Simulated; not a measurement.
**Si3N4 (I-43d): bands and screening cutoff converge together**

Wanted: the G0W0 gap of Si3N4 (I-43d) over a grid of bands and cutoffs.

Method: G0W0 on LDA, plane waves, PAW; PAW set soft_1.

**1. The structure**

The structure is cubic, space group I-43d (No. 220). The conventional cell has a = 6.475 Å, b = 6.475 Å, c = 6.475 Å, α = 90.00°, β = 90.00°, γ = 90.00°. Si has 4 N at 1.75 Å nearest. N has 3 Si at 1.75 Å nearest. Farther neighbours and most contacts between anions are not listed.

As a file:

```cif
data_structure
_symmetry_space_group_name_H-M 'I-43d'
_symmetry_Int_Tables_number 220
_cell_length_a 6.4747
_cell_length_b 6.4747
_cell_length_c 6.4747
_cell_angle_alpha 90.000
_cell_angle_beta 90.000
_cell_angle_gamma 90.000
_cell_volume 271.43
loop_
_atom_site_label
_atom_site_type_symbol
_atom_site_symmetry_multiplicity
_atom_site_Wyckoff_symbol
_atom_site_fract_x
_atom_site_fract_y
_atom_site_fract_z
_atom_site_occupancy
Si1 Si 12 b 0.37500 0.50000 0.75000 1
N1 N 16 c 0.28140 0.28140 0.28140 1
```

The cell and positions come from the Crystallography Open Database and are kept as given unless a step says otherwise. This is not the form that Si3N4 usually takes at ambient conditions.

**2. 108 empty bands, screening to 50 eV**

Now the one-shot GW correction: screening in the RPA, then the self-energy of the levels asked for. This step takes PAW set soft_1 files.

Input file input.yaml:

```yaml
crystal:
  lattice:
    - [-3.23735, 3.23735, 3.23735]
    - [3.23735, -3.23735, 3.23735]
    - [3.23735, 3.23735, -3.23735]
  atoms:
    - { symbol: Si, position: [0.25, 0.125, 0.875] }
    - { symbol: Si, position: [0.875, 0.25, 0.125] }
    - { symbol: Si, position: [0.75, 0.375, 0.625] }
    - { symbol: Si, position: [0.625, 0.75, 0.375] }
    - { symbol: Si, position: [0.125, 0.875, 0.25] }
    - { symbol: Si, position: [0.375, 0.625, 0.75] }
    - { symbol: "N", position: [0.5628, 0.5628, 0.5628] }
    - { symbol: "N", position: [0.4372, 0.5, 0.0] }
    - { symbol: "N", position: [0.5, 0.0, 0.9372] }
    - { symbol: "N", position: [0.0, 0.4372, 0.5] }
    - { symbol: "N", position: [0.9372, 0.5, 0.0] }
    - { symbol: "N", position: [0.0628, 0.0628, 0.0628] }
    - { symbol: "N", position: [0.0, 0.9372, 0.5] }
    - { symbol: "N", position: [0.5, 0.0, 0.4372] }
kpoints:
  mp_grid: { grid: [4, 4, 4] }
hamiltonian:
  xc: lda
  pseudopotentials: { kind: paw, paw: { folder: soft_1 }, xc_functional: pbe }
scf:
  occupations: { method: fixed }
gw:
  n_empty_bands: 108
  ecut_chi: 50
  qp_bands: [v4, c4]
  qp_kpoints: band_edges
  screening: { model: contour_deformation }
```

Command:

```console
$ dft run input.yaml --threads 3 --pin off --max-ram 92160MiB --backend cuda --events-out ev --progress --plain --runs-dir out --devices 1 --max-vram 13GiB
```

Numbers of over 12 decimals in the logs are rounded to 6 here.

The program printed:

```text
GPUs: using 1 of 1 available (devices: 1).
Engine: dft, x86_64-unknown-linux-gnu
Pseudopotentials: kind: paw
Pseudopotential: Si, paw, valence charge 4, recommended cutoff 420 eV (normal), soft_1/Si.paw
Pseudopotential: N, paw, valence charge 5, recommended cutoff 420 eV (normal), soft_1/N.paw
Functional definition: SPW92
  exchange = slater_x
  correlation = pw_c
device memory: the entry about to start is reckoned to put 2.5 GiB on a device that reports 51.9 GiB free (of which the cap on the GPU budget leaves the run 13.0 GiB)
GPU FFT provider: cuFFT
GPU libraries: cuBLAS 13.8.2, cuFFT 12.4.0, cuSOLVER 12.3.4
Crystal: 14 atoms, lattice volume = 135.715 Å³
Basis set: ecut = 420 eV, 2659 PW (Γ)
Bands: 46, of which v1, the nominal top of the filled ones, is band 32 counted from 1 (31 counted from 0)
Symmetry: 24 space group operations
Space group: I-43d (ITA 220), of the structure as read, at distance tolerance 5.1e-5 Å
k-points: 8 of 64 (time reversal used)
Non-local potential: Si, projectors of the file, l = 0: 2, l = 1: 2, l = 2: 1
Non-local potential: N, projectors of the file, l = 0: 2, l = 1: 2, l = 2: 1
PAW form: soft (Blöchl's): semilocal exchange-correlation on the pseudo side does not see the compensation charge
PAW frozen core: Si, regenerated for the run's functional, and the local potential with it (the file was generated under x = pbe(κ = 0.804, μ = 0.219515), c = pbe(β = 0.066725))
PAW frozen core: N, regenerated for the run's functional, and the local potential with it (the file was generated under x = pbe(κ = 0.804, μ = 0.219515), c = pbe(β = 0.066725))
PAW one-centre angular grid: Si, 110 points (default); XC on 64 Gauss nodes
PAW one-centre angular grid: N, 110 points (default); XC on 64 Gauss nodes
Initial density: superposition of atomic densities (chi_scale 0.1, normalization cell, long waves kept (reshape's long-wave potential 0.00 eV rms))
Initial wavefunctions: pseudopotential atomic-orbital guess
GPU buffer pool allocated for 64000 grid points (all kernels)
GPU transforms: local potential and band sums: pruned to the plane-wave sphere, on 40×40×40
Functional: x = slater, c = lda
SCF iter   1: F=—  HF=-6670.343458 eV  |F-HF|=—  |Δ(HF+E_count)|=         —  Δρ=1.54e-1  dr2=3.34e1  ethr=3.10e-3  ⟨swp⟩=5.0  Hψ=1439  notcnv=0  defer=83
preconditioner: auto → Resta (q_TF=auto, 2.407 Å⁻¹)  ε∞=3.8  [insulator: Δε(μ)=5.767 eV  Ē_g=15.145 eV  n_scr=42 (ndim 8)  ℏωp=25.5 eV  f_vac=0.000  ε∞_Penn≈3.8]
SCF iter   2: F=—  HF=-6660.100255 eV  |F-HF|=—  |Δ(HF+E_count)|=    1.02e1  Δρ=4.94e-2  dr2=1.85e0  ethr=3.10e-3  ⟨swp⟩=3.8  Hψ=973  notcnv=0  defer=78
SCF iter   3: F=—  HF=-6659.630449 eV  |F-HF|=—  |Δ(HF+E_count)|=   4.70e-1  Δρ=2.44e-2  dr2=4.45e-1  ethr=2.89e-3  ⟨swp⟩=1.0  Hψ=400  notcnv=0  defer=65
SCF iter   4: F=—  HF=-6659.512331 eV  |F-HF|=—  |Δ(HF+E_count)|=   1.18e-1  Δρ=1.77e-3  dr2=2.76e-3  ethr=6.95e-4  ⟨swp⟩=2.5  Hψ=420  notcnv=0  defer=92
SCF iter   5: F=—  HF=-6659.512850 eV  |F-HF|=—  |Δ(HF+E_count)|=   5.19e-4  Δρ=3.67e-4  dr2=1.65e-4  ethr=4.31e-6  ⟨swp⟩=2.2  Hψ=592  notcnv=0  defer=92
SCF iter   6: F=—  HF=-6659.512840 eV  |F-HF|=—  |Δ(HF+E_count)|=   9.59e-6  Δρ=5.82e-5  dr2=4.57e-6  ethr=2.58e-7  ⟨swp⟩=2.1  Hψ=485  notcnv=0  defer=77
SCF iter   7: F=-6659.512840 eV  HF=-6659.512840 eV  |F-HF|=1.28e-8  |Δ(HF+E_count)|=   4.65e-7  Δρ=7.52e-6  dr2=4.75e-8  ethr=1.56e-10  ⟨swp⟩=13.6  Hψ=2219  notcnv=0
SCF 1 converged in 7 iterations: F = -6659.512840 eV  dr2 = 4.75e-8
[...]
device memory: the entry about to start is reckoned to put 3.2 GiB on a device that reports 52.1 GiB free (of which the cap on the GPU budget leaves the run 13.0 GiB)
NSCF: frozen V_eff on 8 k-points
[...]
device memory: the entry about to start is reckoned to put 4.1 GiB on a device that reports 52.1 GiB free (of which the cap on the GPU budget leaves the run 13.0 GiB)
NSCF: frozen V_eff on 8 k-points
G₀W₀ screening: q 1/8
[... further progress lines ...]
SCF converged after 7 iterations
Free energy (F): -6659.512840 eV
Harris-Foulkes:  -6659.512840 eV  (|F-HF|=1.28e-8)
Internal energy: -6659.512840 eV  (E = F + TS)
E sigma→0 (E₀):  -6659.512840 eV
Fermi energy:    9.037608 eV
--- Per-component energies (eV) ---
  E_band       = 122.986285
  E_kinetic    = 1324.845309
  E_local      = -1637.658866  (includes V_loc(G=0)·N_el)
  E_nonlocal   = 420.867015
  E_hartree    = 552.531160
  E_xc         = -817.930023
  E_vxc        = -903.176253  (∫ρ·V_xc dr)
  E_paw        = -3865.018311  (= ΣΔE_a)
  E_vpaw       = -186.960504  (= ΣTr[D̂ρ^β])
  E_aug_tail   = 0.007111  (compensation charges beyond the density's cutoff)
  E_ewald      = -2638.302572
  E_core_change = 1.146337  (= ΣΔE_core)
  E_smearing   = -0.000000  (= −TS)
  E_closure    = 0.000000  (closes the sum)
  Σ components = -6659.512840   (vs F -6659.512840, Δ=0.00e0)
--- Band table (eV; the first three rows and the last of 8) ---
  k-point 0: bands = [... 28 lower, 8.8887, 8.8887, 8.8887, 8.9885, 13.5061, 13.5061, 13.6100, 13.6100, ... 10 higher]
  k-point 1: bands = [... 28 lower, 8.1435, 8.4841, 8.9583, 8.9687, 13.1067, 13.2443, 14.0511, 14.4434, ... 10 higher]
  k-point 2: bands = [... 28 lower, 7.7539, 7.7539, 9.0376, 9.0376, 13.8528, 13.8528, 14.8896, 14.8896, ... 10 higher]
  k-point 7: bands = [... 28 lower, 7.1207, 7.1207, 7.8312, 7.8312, 14.2871, 14.2871, 14.2871, 14.2871, ... 10 higher]
--- G₀W₀: contour deformation, 5 samples at zero and on the imaginary axis and 2 off it, 64 q-points, 108 empty bands' worth ---
  eigenvalues of the whole cell's RPA ε∞ on this k-mesh (on a slab, of 1 + 4πα/V) = 4.6431, 4.6431, 4.6431; static W/v taken at q = 0 is 0.215372
  bands read: the sum over 140 bands ends inside a degenerate multiplet in 1 slot, whose members it reads at an even weight; the widest, k=0: bands 140 to 142 (counted from 1) at 1/3 each
  gw.qp_kpoints: band_edges: 8 of 8 stored k-points solved, in 1 pass; an edge of the gap read off the rows below is read off those points alone
    ik  band        ε_KS         Σx   Σc(E_QP)       V_xc       Z   E_QP_lin       E_QP  E_QP is
     0    29      8.8887   -21.6246     3.8488   -17.7919  0.7975     8.9048     8.9048  root
     0    30      8.8887   -21.6246     3.8488   -17.7919  0.7975     8.9048     8.9048  root
     0    31      8.8887   -21.6246     3.8488   -17.7919  0.7975     8.9048     8.9048  root
     0    32      8.9885   -21.7030     3.9301   -17.7672  0.7974     8.9828     8.9828  root
     0    33     13.5061    -6.9121    -4.0154   -12.3929  0.8346    14.9869    14.9715  root
     0    34     13.5061    -6.9121    -4.0154   -12.3929  0.8346    14.9869    14.9715  root
     0    35     13.6100    -8.8643    -4.0266   -14.4098  0.8293    15.1455    15.1288  root
     0    36     13.6100    -8.8643    -4.0266   -14.4098  0.8293    15.1455    15.1288  root
     1    29      8.1435   -21.2221     3.8962   -17.2023  0.7939     8.0198     8.0200  root
     1    30      8.4841   -21.2769     3.8704   -17.3461  0.7967     8.4236     8.4237  root
     1    31      8.9583   -21.6838     3.8597   -17.8484  0.7977     8.9826     8.9826  root
     1    32      8.9687   -21.7171     3.8870   -17.8455  0.7974     8.9842     8.9842  root
     1    33     13.1067    -7.5909    -4.0059   -13.0158  0.8350    14.5394    14.5256  root
     1    34     13.2443    -7.1967    -3.9799   -12.6036  0.8352    14.6855    14.6713  root
[...]
7    32      7.8312   -21.1212     4.0425   -16.8922  0.7904     7.6444     7.6447  root
     7    33     14.2871    -6.8843    -4.2321   -12.5918  0.8309    15.7797    15.7625  root
     7    34     14.2871    -6.8843    -4.2321   -12.5918  0.8309    15.7797    15.7625  root
     7    35     14.2871    -6.8843    -4.2321   -12.5918  0.8309    15.7797    15.7625  root
     7    36     14.2871    -6.8843    -4.2321   -12.5918  0.8309    15.7797    15.7625  root
```

It took 11 s on 1 × NVIDIA H100 80GB HBM3 (shared by 6 runs) with 3 threads of AMD EPYC 7R13 (Zen 3), shared host; peak memory 1.1 GiB; 15 s of CPU time.

Numbers from this step:

- bands summed: 140
- RPA ε∞ on this mesh (eigenvalues): 4.643, 4.643, 4.643
- plane waves in the screening matrix: 87
- q-points in the mesh: 64
- G0W0 gap on the mesh: 5.285 eV
- k of the valence top: 0, 0, -0.5
- k of the conduction bottom: 0.25, 0.25, -0.25
- starting gap on the mesh: 3.944 eV
- Z at the valence top: 0.7977
- Z at the conduction bottom: 0.8376
- least direct G0W0 gap on the computed points: 5.541 eV

The gap on the mesh goes from 3.94 eV to 5.29 eV, a correction of +1.34 eV. Between the two edge states, bare exchange in place of the xc potential would open the gap by 9.22 eV, and correlation takes back 7.88 eV.

**3. 566 empty bands, screening to 50 eV**

input.yaml, as its differences from that of step 2:

```diff
@@ -28,3 +28,3 @@
 gw:
-  n_empty_bands: 108
+  n_empty_bands: 566
   ecut_chi: 50
```

The program printed:

```text
GPUs: using 1 of 1 available (devices: 1).
[...]
GPU FFT provider: cuFFT
GPU libraries: cuBLAS 13.8.2, cuFFT 12.4.0, cuSOLVER 12.3.4
Crystal: 14 atoms, lattice volume = 135.715 Å³
Basis set: ecut = 420 eV, 2659 PW (Γ)
Bands: 46, of which v1, the nominal top of the filled ones, is band 32 counted from 1 (31 counted from 0)
Symmetry: 24 space group operations
[...]
k-points: 8 of 64 (time reversal used)
[...]
0    36     13.6100    -8.8643    -4.4005   -14.4098  0.8272    14.7641    14.7550  root
[...]
7    33     14.2871    -6.8843    -4.6227   -12.5918  0.8285    15.3808    15.3718  root
     7    34     14.2871    -6.8843    -4.6227   -12.5918  0.8285    15.3808    15.3718  root
     7    35     14.2871    -6.8843    -4.6227   -12.5918  0.8285    15.3808    15.3718  root
     7    36     14.2871    -6.8843    -4.6227   -12.5918  0.8285    15.3808    15.3718  root
[key lines of the parts left out:]
SCF converged after 7 iterations
Free energy (F): -6659.512840 eV
Fermi energy:    9.037608 eV
```

Elapsed: 21 s, on 1 × NVIDIA H100 80GB HBM3 (shared by 6 runs) with 3 threads; peak memory 1.5 GiB.

This step gave:

```yaml
bands_summed: 598
rpa_eps_infinity_on_this_mesh_eigenvalues: 4.650, 4.650, 4.650
plane_waves_in_the_screening_matrix: 87
g0w0_gap_on_the_mesh: 5.226 eV
k_of_the_valence_top: 0, 0, -0.5
k_of_the_conduction_bottom: 0.25, 0.25, -0.25
starting_gap_on_the_mesh: 3.944 eV
least_direct_g0w0_gap_on_the_computed_points: 5.482 eV
```

Against the run with 4×4×4 mesh, 108 empty bands, screening to 50 eV, PAW set soft_1 files, the gap moves by −0.06 eV.

**4. 308 empty bands, screening to 100 eV**

Bands and screening cutoff are moved together, since each hides the error of the other.

input.yaml, as its differences from that of step 3:

```diff
@@ -28,4 +28,4 @@
 gw:
-  n_empty_bands: 566
-  ecut_chi: 50
+  n_empty_bands: 308
+  ecut_chi: 100
   qp_bands: [v4, c4]
```

The program printed:

```text
GPUs: using 1 of 1 available (devices: 1).
[...]
GPU FFT provider: cuFFT
GPU libraries: cuBLAS 13.8.2, cuFFT 12.4.0, cuSOLVER 12.3.4
Crystal: 14 atoms, lattice volume = 135.715 Å³
Basis set: ecut = 420 eV, 2659 PW (Γ)
Bands: 46, of which v1, the nominal top of the filled ones, is band 32 counted from 1 (31 counted from 0)
Symmetry: 24 space group operations
[...]
k-points: 8 of 64 (time reversal used)
[...]
0    36     13.6100    -8.8643    -4.3708   -14.4098  0.8229    14.7941    14.7846  root
[...]
7    33     14.2871    -6.8843    -4.5998   -12.5918  0.8265    15.4040    15.3947  root
     7    34     14.2871    -6.8843    -4.5998   -12.5918  0.8265    15.4040    15.3947  root
     7    35     14.2871    -6.8843    -4.5998   -12.5918  0.8265    15.4040    15.3947  root
     7    36     14.2871    -6.8843    -4.5998   -12.5918  0.8265    15.4040    15.3947  root
[key lines of the parts left out:]
SCF converged after 7 iterations
Free energy (F): -6659.512840 eV
Fermi energy:    9.037608 eV
```

Wall time 14 s (1 × NVIDIA H100 80GB HBM3 (shared by 6 runs) with 3 threads); peak memory 1.4 GiB; 20 s of CPU time.

The G0W0 gap on the mesh is 5.423 eV.

**5. 1601 empty bands, screening to 100 eV**

input.yaml, as its differences from that of step 4:

```diff
@@ -28,3 +28,3 @@
 gw:
-  n_empty_bands: 308
+  n_empty_bands: 1601
   ecut_chi: 100
```

The program printed:

```text
GPUs: using 1 of 1 available (devices: 1).
[...]
GPU FFT provider: cuFFT
GPU libraries: cuBLAS 13.8.2, cuFFT 12.4.0, cuSOLVER 12.3.4
Crystal: 14 atoms, lattice volume = 135.715 Å³
Basis set: ecut = 420 eV, 2659 PW (Γ)
Bands: 46, of which v1, the nominal top of the filled ones, is band 32 counted from 1 (31 counted from 0)
Symmetry: 24 space group operations
[...]
k-points: 8 of 64 (time reversal used)
[...]
0    36     13.6100    -8.8643    -4.5289   -14.4098  0.8224    14.6337    14.6266  root
[...]
7    33     14.2871    -6.8843    -4.7451   -12.5918  0.8260    15.2564    15.2494  root
     7    34     14.2871    -6.8843    -4.7451   -12.5918  0.8260    15.2564    15.2494  root
     7    35     14.2871    -6.8843    -4.7451   -12.5918  0.8260    15.2564    15.2494  root
     7    36     14.2871    -6.8843    -4.7451   -12.5918  0.8260    15.2564    15.2494  root
[key lines of the parts left out:]
SCF converged after 7 iterations
Free energy (F): -6659.512840 eV
Fermi energy:    9.037608 eV
```

Elapsed: 3.8 min, on 1 × NVIDIA H100 80GB HBM3 (shared by 6 runs) with 3 threads; peak memory 3 GiB.

The G0W0 gap on the mesh is 5.467 eV.

**6. 108 empty bands, screening to 150 eV**

input.yaml, as its differences from that of step 5:

```diff
@@ -28,4 +28,4 @@
 gw:
-  n_empty_bands: 1601
-  ecut_chi: 100
+  n_empty_bands: 108
+  ecut_chi: 150
   qp_bands: [v4, c4]
```

The program printed:

```text
GPUs: using 1 of 1 available (devices: 1).
[...]
GPU FFT provider: cuFFT
GPU libraries: cuBLAS 13.8.2, cuFFT 12.4.0, cuSOLVER 12.3.4
Crystal: 14 atoms, lattice volume = 135.715 Å³
Basis set: ecut = 420 eV, 2659 PW (Γ)
Bands: 46, of which v1, the nominal top of the filled ones, is band 32 counted from 1 (31 counted from 0)
Symmetry: 24 space group operations
[...]
k-points: 8 of 64 (time reversal used)
[...]
0    36     13.6100    -8.8643    -3.9678   -14.4098  0.8242    15.2054    15.1876  root
[...]
7    33     14.2871    -6.8843    -4.1993   -12.5918  0.8290    15.8132    15.7953  root
     7    34     14.2871    -6.8843    -4.1993   -12.5918  0.8290    15.8132    15.7953  root
     7    35     14.2871    -6.8843    -4.1993   -12.5918  0.8290    15.8132    15.7953  root
     7    36     14.2871    -6.8843    -4.1993   -12.5918  0.8290    15.8132    15.7953  root
[key lines of the parts left out:]
SCF converged after 7 iterations
Free energy (F): -6659.512840 eV
Fermi energy:    9.037608 eV
```

Wall time 12 s (1 × NVIDIA H100 80GB HBM3 (shared by 6 runs) with 3 threads); peak memory 1.4 GiB; 14 s of CPU time.

The G0W0 gap on the mesh is 5.375 eV.

(Part 1 of 2 ends here.)

[Paths, hosts, dates, memory and timing lines, banners, echoed tables and standing remarks are left out of the program output.]

[Logs are printed without paths, hosts, clocks, repeated set-up lines and the standing remarks that a program may print on its own settings, such as how far it seeks lower states.]

[Runs of the session that timed out or met a known fault of the program may be left out.]

[Cells called generated may have been cut or substituted from an entry of the Crystallography Open Database or the Materials Project.]

[Hosts, paths, dates, database ids (printed as entryN), source tags and the programs' standing remarks are cut or masked in the printed files.]
